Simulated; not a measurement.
**MgS(001) slab, 2 layers: relaxing the cell for a phonon run**

Aim: bring MgS(001) slab, 2 layers to small forces and stress, as phonons need.

Program: an electronic-structure code. Level of theory: DFT PBE, scalar-relativistic, plane waves, PAW. Results are calculated unless marked as measured.

### Step 1. The starting structure

The cell holds 4 atoms: 2 Mg and 2 S. Cell: a = 3.677 Å, b = 3.677 Å, c = 15.600 Å, α = 90.0°, β = 90.0°, γ = 90.0°. Vacuum lies along c.

### Step 2. A coarse first look

First a cheap look: the gap decides the mesh and the occupations, the pressure tells how far the cell has to move.

The program solves this slab on a cell height of its own, 29.0 Å, in place of the one typed.

The input, input.yaml:

```yaml
crystal:
  lattice:
    - [2.6, 2.6, 0.0]
    - [-2.6, 2.6, 0.0]
    - [0.0, 0.0, 15.6]
  atoms:
    - { symbol: Mg, position: [0.0, 0.0, 0.416667] }
    - { symbol: Mg, position: [0.5, 0.5, 0.583333] }
    - { symbol: S, position: [0.5, 0.5, 0.416667] }
    - { symbol: S, position: [0.0, 0.0, 0.583333] }
  periodic: [true, true, false]
kpoints:
  mp_grid: { grid: [6, 6, 1] }
hamiltonian:
  xc: pbe
scf:
  occupations: { method: gaussian, width: 0.1 }
output:
  forces: true
  stress: true
  eigenvalues: true
```

The run is started by

```bash
$ dft run input.yaml --threads 8 --pin off --max-ram 14336MiB --backend cpu --events-out ev --progress --plain --runs-dir out
```

Numbers of over 12 decimals in the logs are rounded to 6 here.

The log of the run:

```text
[...]
k-point 1: bands = [... 12 lower, -6.1747, -5.9026, -5.4747, -5.1359, -1.4686 (-1.4686°), -0.9866 (-0.9866°), -0.2487, 0.3302]
  k-point 2: bands = [... 12 lower, -6.6032, -5.5962, -5.4463, -5.1196, -1.0530, -0.3832 (-0.3832°), 0.5956, 0.8244]
  k-point 9: bands = [... 12 lower, -7.1898, -7.1898, -6.0461, -6.0461, -1.8712, -1.8712, 0.7641, 0.7641]
  ° read free of the cell's end (the report's vacuum.weakly_bound_levels)
[key lines of the parts left out:]
SCF converged after 6 iterations
Free energy (F): -5656.719764 eV
Fermi energy:    -3.665683 eV
P = ½ c Tr σ = -2.5417 N/m
```

Elapsed: 0.98 s, on 8 threads of Arm Neoverse V1, shared host; peak memory 0.75 GiB.

Numbers from this step:

| Quantity | Value |
| --- | --- |
| gap on the k-mesh | 2.903 eV |
| direct gap on mesh | 2.951 eV |
| area per atom | 3.38 Å² |

The coarse mesh shows a gap of 2.90 eV.

### Step 3. Rough relaxation

The start is far from rest, so a relaxation with loose tolerances brings it close first.

The program solves this slab on a cell height of its own, 29.0 Å, in place of the one typed.

Edit input.yaml of step 2 so:

```diff
@@ -21 +21,6 @@
   eigenvalues: true
+relax:
+  adjacent_minimum: "off"
+  f_tol: 0.05
+  max_steps: 80
+  cell: { stress_2d_tol: 0.02 }
```

The log of the run:

```text
[...]
Crystal: 4 atoms, lattice volume = 392.080 Å³
Basis set: ecut = 420 eV, 7697 PW (Γ), exchange–correlation on 50×50×400 points (8 copies of the dense FFT grid, shifted against one another)
Bands: 20, of which v1, the nominal top of the filled ones, is band 16 counted from 1 (15 counted from 0)
Symmetry: 16 space group operations
[...]
F+E_penalty+E_count = -5656.97320771 eV   max|allowed force component| = 1.927e-4 eV/Å   (the final SCF, on the basis selected at the relaxed cell)
  cell:  # Å, volume = 373.5612 Å³
    - [2.537856, 2.537856, 0.0]
    - [-2.537856, 2.537856, 0.0]
    - [0.0, 0.0, 28.9999792]
  atoms:
    - { symbol: Mg, position: [0, 0, 0.230285] }
    - { symbol: Mg, position: [0.5, 0.5, 0.307646] }
    - { symbol: S, position: [0.5, 0.5, 0.219215] }
    - { symbol: S, position: [0, 0, 0.318716] }
[key lines of the parts left out:]
SCF converged after 6 iterations
Free energy (F): -5656.973208 eV
Fermi energy:    -4.106850 eV
P = ½ c Tr σ = -0.0059 N/m
```

Wall time 6.1 s (8 threads); peak memory 0.76 GiB; 40 s of CPU time.

Relaxation path:

```csv
step,energy less that of the first step (eV),largest force component (eV/Å),volume (Å³)
1,0.0000,0.6585,392.08
2,-0.2241,0.3049,382.25
3,-0.2526,0.0481,374.89
4,-0.2534,0.0119,374.10
5,-0.2535,0.0002,373.56
6*,-0.2534,0.0002,373.56
```

Relaxation steps marked * repeat the geometry before them on a plane-wave basis chosen anew for their cell, so energy and pressure can jump there.

The run keeps the 16 symmetry operations that it works with, so distortions that break them were not tested.

```csv
cell as run,before,after,change
a (Å),3.677,3.589,-2.4 %
b (Å),3.677,3.589,-2.4 %
```

The atoms that moved most (Å, along periodic axes as changes of fractional coordinates times the final cell, across vacuum about the mean position):

```csv
atom,dx,dy,dz,length
Mg1,0.000,0.000,0.178,0.178
Mg2,0.000,0.000,-0.178,0.178
S3,0.000,0.000,-0.143,0.143
S4,0.000,0.000,0.143,0.143
```

This step gave:

```
gap on the k-mesh  : 3.369 eV
direct gap on mesh : 3.636 eV
area per atom      : 3.22 Å²
```

The relaxation ends with a largest force component of 1.9e-4 eV/Å.

### Step 4. Bringing the structure to rest

The cell and atoms are relaxed, since residual forces and stress would shift the frequencies.

The input, input.yaml:

```yaml
crystal:
  lattice:
    - [2.5378564526, 2.5378564526, 0.0]
    - [-2.5378564526, 2.5378564526, 0.0]
    - [0.0, 0.0, 28.9999792]
  atoms:
    - { symbol: Mg, position: [0.0, 0.0, 0.2302850103] }
    - { symbol: Mg, position: [0.5, 0.5, 0.30764641] }
    - { symbol: S, position: [0.5, 0.5, 0.2192151556] }
    - { symbol: S, position: [0.0, 0.0, 0.3187162647] }
  periodic: [true, true, false]
kpoints:
  mp_grid: { grid: [6, 6, 1] }
hamiltonian:
  xc: pbe
scf:
  occupations: { method: gaussian, width: 0.02 }
output:
  forces: true
  stress: true
  eigenvalues: true
  write_density: true
  write_potential: true
  elf: true
  volumetric_format: npy
relax:
  adjacent_minimum: "off"
  f_tol: 0.005
  max_steps: 80
  cell: { stress_2d_tol: 0.02 }
```

The log of the run:

```text
[...]
Crystal: 4 atoms, lattice volume = 373.561 Å³
Basis set: ecut = 420 eV, 7245 PW (Γ), exchange–correlation on 48×48×400 points (8 copies of the dense FFT grid, shifted against one another)
Bands: 20, of which v1, the nominal top of the filled ones, is band 16 counted from 1 (15 counted from 0)
[... 1 set-up line as in the run before ...]
[...]
k-points: 10 of 36
[...]
SCF iter   1: F=—  HF=-5656.973793 eV  |F-HF|=—  |Δ(HF+E_count)|=         —  Δρ=5.95e-4  dr2=9.65e-4  ethr=1.77e-3  ⟨swp⟩=14.4  Hψ=1595  notcnv=0
[...]
SCF iter   7: F=-5656.973208 eV  HF=-5656.973208 eV  |F-HF|=5.46e-9  |Δ(HF+E_count)|=   1.26e-8  Δρ=3.56e-7  dr2=3.75e-10  ethr=3.01e-11  ⟨swp⟩=8.9  Hψ=1331  notcnv=0
SCF 1 converged in 7 iterations: F = -5656.973208 eV  dr2 = 3.75e-10
[...]
relax step   1: F+E_penalty+E_count = -5656.97320771 eV  Δ(F+E_penalty+E_count) = +0.000e0 eV  max|allowed force component| = 1.861e-4 eV/Å  Δτ_max = 0.0000 Å  P = -0.006 N/m  Ω = 373.561 Å³  fix = [c, alpha, beta]  reactions: c +0.000 N/m  (7 SCF iters, dr2 threshold 1.00e-7 eV, accepted)
[...]
SCF iter   5: F=-5656.973208 eV  HF=-5656.973208 eV  |F-HF|=2.82e-11  |Δ(HF+E_count)|=  1.10e-10  Δρ=2.86e-8  dr2=1.75e-12  ethr=1.00e-12  ⟨swp⟩=10.2  Hψ=1405  notcnv=0
SCF 2 converged in 5 iterations: F = -5656.973208 eV  dr2 = 1.75e-12
relax step   2: F+E_penalty+E_count = -5656.97320771 eV  Δ(F+E_penalty+E_count) = -1.164e-10 eV  max|allowed force component| = 1.918e-4 eV/Å  Δτ_max = 0.0000 Å  P = -0.006 N/m  Ω = 373.561 Å³  fix = [c, alpha, beta]  reactions: c +0.000 N/m  stress off target by 5.90e-3 N/m on what of the cell is left free  SCF on the basis re-selected at this cell (its energy is not comparable with the rows above)  (5 SCF iters)
basis re-selected at this cell: Δ(F+E_penalty+E_count) = -1.164e-10 eV, ΔP = -0.000 N/m vs the last step (what re-selecting the basis moved, of the pressure what is left beyond the Pulay correction that the steps carried, after the strain that the cell walked since its last selection, with what the two solves' SCF thresholds leave and, on support functions, any second-order correction that the steps lacked; it is no  [...]
SCF converged after 5 iterations
Free energy (F): -5656.973208 eV
[...]
Internal energy: -5656.973208 eV  (E = F + TS)
E sigma→0 (E₀):  -5656.973208 eV
Fermi energy:    -4.107833 eV
[...]
--- Forces (eV/Å), atoms counted from 1 ---
  atom   1  Mg     0.00000000     0.00000000     0.00019178
  atom   2  Mg     0.00000000     0.00000000    -0.00019178
  atom   3  S      0.00000000    -0.00000000    -0.00003144
  atom   4  S      0.00000000    -0.00000000     0.00003144
  max |Σ_I F_I| component: 1.29e-26 eV/Å
--- 2D stress c σ (N/m, compression-positive) ---
       -0.005896      -0.000000       0.000000
       -0.000000      -0.005896       0.000000
        0.000000       0.000000       0.000000
  P = ½ c Tr σ = -0.0059 N/m
--- Band table (eV; the first three rows and the last of 10) ---
  k-point 0: bands = [... 12 lower, -6.5851, -6.5851, -5.9032, -5.9032, -2.2669, -1.5214 (-1.5214°), -0.5740, -0.5520]
  k-point 1: bands = [... 12 lower, -6.9390, -6.4671, -6.2907, -5.8553, -1.4816 (-1.4816°), -1.1586 (-1.1586°), -0.3675, 0.2482]
  k-point 2: bands = [... 12 lower, -7.4961, -6.3354, -6.1747, -5.7925, -1.2145, -0.3033 (-0.3033°), 0.3031, 0.3696]
  k-point 9: bands = [... 12 lower, -8.1292, -8.1292, -6.7375, -6.7375, -2.4232, -2.4232, -0.2942, -0.2942]
  ° read free of the cell's end (the report's vacuum.weakly_bound_levels)
--- Relaxed structure (1 steps of the walk, 1 accepted, 1 SCFs on fresh bases) ---
[...]
cell:  # Å, volume = 373.5612 Å³
    - [2.5378564526, 2.5378564526, 0.0]
    - [-2.5378564526, 2.5378564526, 0.0]
    - [0.0, 0.0, 28.9999792]
  atoms:
    - { symbol: Mg, position: [0.0, 0.0, 0.2302850103] }
    - { symbol: Mg, position: [0.5, 0.5, 0.307646] }
    - { symbol: S, position: [0.5, 0.5, 0.219215] }
    - { symbol: S, position: [0.0, 0.0, 0.318716] }
```

The job ended after 2.2 s (8 threads; peak memory 0.74 GiB; 14 s of CPU time).

Little changed from the start: no atom moved by 0.005 Å and no cell edge by 0.1 %.

Electrostatic potential energy in the ac plane at fractional y = 0.000, with atoms of Mg and S within 0.2 Å of it. With pseudopotentials it is smooth inside the atoms' cores, unlike the true potential.

Ten even steps from '0' (-28 eV) to '9' (0 eV), each cell a mean:
```
99999999999999
99999999999999
99999999999999
99999999999999
99999999999999
99999999999999
99999999999999
99999999999999
99999999999999
99999999999999
99999999999999
99999999999999
99999999999999
99999999999999
99999999999999
45689999999765
00148999987310
55678999998765
00147899986300
77889999999877
99999999999999
99999999999999
99999999999999
99999999999999
```
Columns run along a (3.6 Å; values clipped at the 3rd and 97th percentile), rows up along c (29.0 Å). Atoms in or near the plane, at fractional coordinates: Mg at (0.00, 0.23), S at (0.00, 0.32).

Valence density in the ac plane at fractional y = 0.000, with atoms of Mg and S within 0.2 Å of it. It is the smooth field of the valence electrons, not physical close to the nuclei.

Values in e/Å³, 24 rows by 14 columns, each cell a mean:
```
 0  0  0  0  0  0  0  0  0  0  0  0  0  0
 0  0  0  0  0  0  0  0  0  0  0  0  0  0
 0  0  0  0  0  0  0  0  0  0  0  0  0  0
 0  0  0  0  0  0  0  0  0  0  0  0  0  0
 0  0  0  0  0  0  0  0  0  0  0  0  0  0
 0  0  0  0  0  0  0  0  0  0  0  0  0  0
 0  0  0  0  0  0  0  0  0  0  0  0  0  0
 0  0  0  0  0  0  0  0  0  0  0  0  0  0
 0  0  0  0  0  0  0  0  0  0  0  0  0  0
 0  0  0  0  0  0  0  0  0  0  0  0  0  0
 0  0  0  0  0  0  0  0  0  0  0  0  0  0
 0  0  0  0  0  0  0  0  0  0  0  0  0  0
 0  0  0  0  0  0  0  0  0  0  0  0  0  0
 0  0  0  0  0  0  0  0  0  0  0  0  0  0
 0  0  0  0  0  0  0  0  0  0  0  0  0  0
 1  1  0  0  0  0  0  0  0  0  0  0  1  1
 1  1  1  1  0  0  0  0  0  0  0  1  1  1
 1  1  0  0  0  0  0  0  0  0  0  0  0  1
15  9  2  0  0  0  0  0  0  0  0  0  3 10
 0  0  0  0  0  0  0  0  0  0  0  0  0  0
 0  0  0  0  0  0  0  0  0  0  0  0  0  0
 0  0  0  0  0  0  0  0  0  0  0  0  0  0
 0  0  0  0  0  0  0  0  0  0  0  0  0  0
 0  0  0  0  0  0  0  0  0  0  0  0  0  0
```
Columns run along a (3.6 Å), rows up along c (29.0 Å). Atoms in or near the plane, at fractional coordinates: Mg at (0.00, 0.23), S at (0.00, 0.32).

ELF in the ac plane at fractional y = 0.000, with atoms of Mg and S within 0.2 Å of it. It is the smooth field of the valence electrons, not physical close to the nuclei.

Ten even steps from '_' (0.00) to '@' (0.82), each cell a mean:
```
____________________________
____________________________
____________________________
____________________________
____________________________
____________________________
____________________________
____________________________
____________________________
____________________________
____________________________
____________________________
____________________________
____________________________
------::..__________..::----
@@@@@@@@##==..__::++%%@@@@@@
==**@@@@@@**::..--**@@@@%%++
++++==--::..______..--====++
--==--____..........__..--==
____________________________
____________________________
____________________________
____________________________
____________________________
```
Columns run along a (3.6 Å), rows up along c (29.0 Å). Atoms in or near the plane, at fractional coordinates: Mg at (0.00, 0.23), S at (0.00, 0.32).

### Step 5. Tight relaxation

Phonons need a cell at rest on their own settings, so the relaxation is repeated with tight tolerances on forces and stress, using the mesh and the filling of the phonon run that follows.

input.yaml, the sections that differ from step 4:

```yaml
kpoints:
  mp_grid: { grid: [8, 8, 1] }
scf:
  occupations: { method: fixed }
output:
  forces: true
  stress: true
  eigenvalues: true
relax:
  adjacent_minimum: "off"
  f_tol: 0.001
  max_steps: 60
  cell: { stress_2d_tol: 0.002 }
# crystal, hamiltonian: as in step 4
```

The log of the run:

```text
[...]
Crystal: 4 atoms, lattice volume = 373.561 Å³
Basis set: ecut = 420 eV, 7245 PW (Γ), exchange–correlation on 48×48×400 points (8 copies of the dense FFT grid, shifted against one another)
Bands: 20, of which v1, the nominal top of the filled ones, is band 16 counted from 1 (15 counted from 0)
[... 1 set-up line as in the run before ...]
[...]
k-points: 15 of 64
[...]
--- Relaxed structure (3 steps of the walk, 3 accepted, 1 SCFs on fresh bases) ---
[...]
cell:  # Å, volume = 373.4302 Å³
    - [2.537411, 2.537411, 0.0]
    - [-2.537411, 2.537411, 0.0]
    - [0.0, 0.0, 28.9999792]
  atoms:
    - { symbol: Mg, position: [0, 0, 0.230286] }
    - { symbol: Mg, position: [0.500000, 0.500000, 0.307645] }
    - { symbol: S, position: [0.500000, 0.500000, 0.219199] }
    - { symbol: S, position: [0, 0, 0.318733] }
[key lines of the parts left out:]
SCF converged after 10 iterations
Free energy (F): -5656.976663 eV
Fermi energy:    -5.798640 eV
P = ½ c Tr σ = -0.0006 N/m
```

It took 4.9 s on 8 threads; peak memory 0.81 GiB; 34 s of CPU time.

Little changed from the start: no atom moved by 0.005 Å and no cell edge by 0.1 %.

This step gave:

```
gap on the k-mesh  : 3.374 eV
direct gap on mesh : 3.639 eV
area per atom      : 3.219 Å²
```

The largest force component left is 0.20 meV/Å, within the tolerances set.

### Step 6. What came out

| Property | Result |
| --- | --- |
| space group after relaxation (within 0.01 Å) | P4/nmm |
| lattice constant a | 3.588 Å |
| lattice constant b | 3.588 Å |
| area per atom | 3.22 Å² |
| gap on the k-mesh | 3.37 eV |

The largest force component left is 0.20 meV/Å, within the tolerances set. The relaxation keeps the symmetry of its start, so it says nothing on stability against lower symmetry. The starting cell was built on a prototype and not taken from a measurement.

[Logs are printed without paths, hosts, clocks, repeated set-up lines and the standing remarks that a program may print on its own settings, such as how far it seeks lower states.]

[Hosts, paths, dates, database ids (printed as entryN), source tags and the programs' standing remarks are cut or masked in the printed files.]
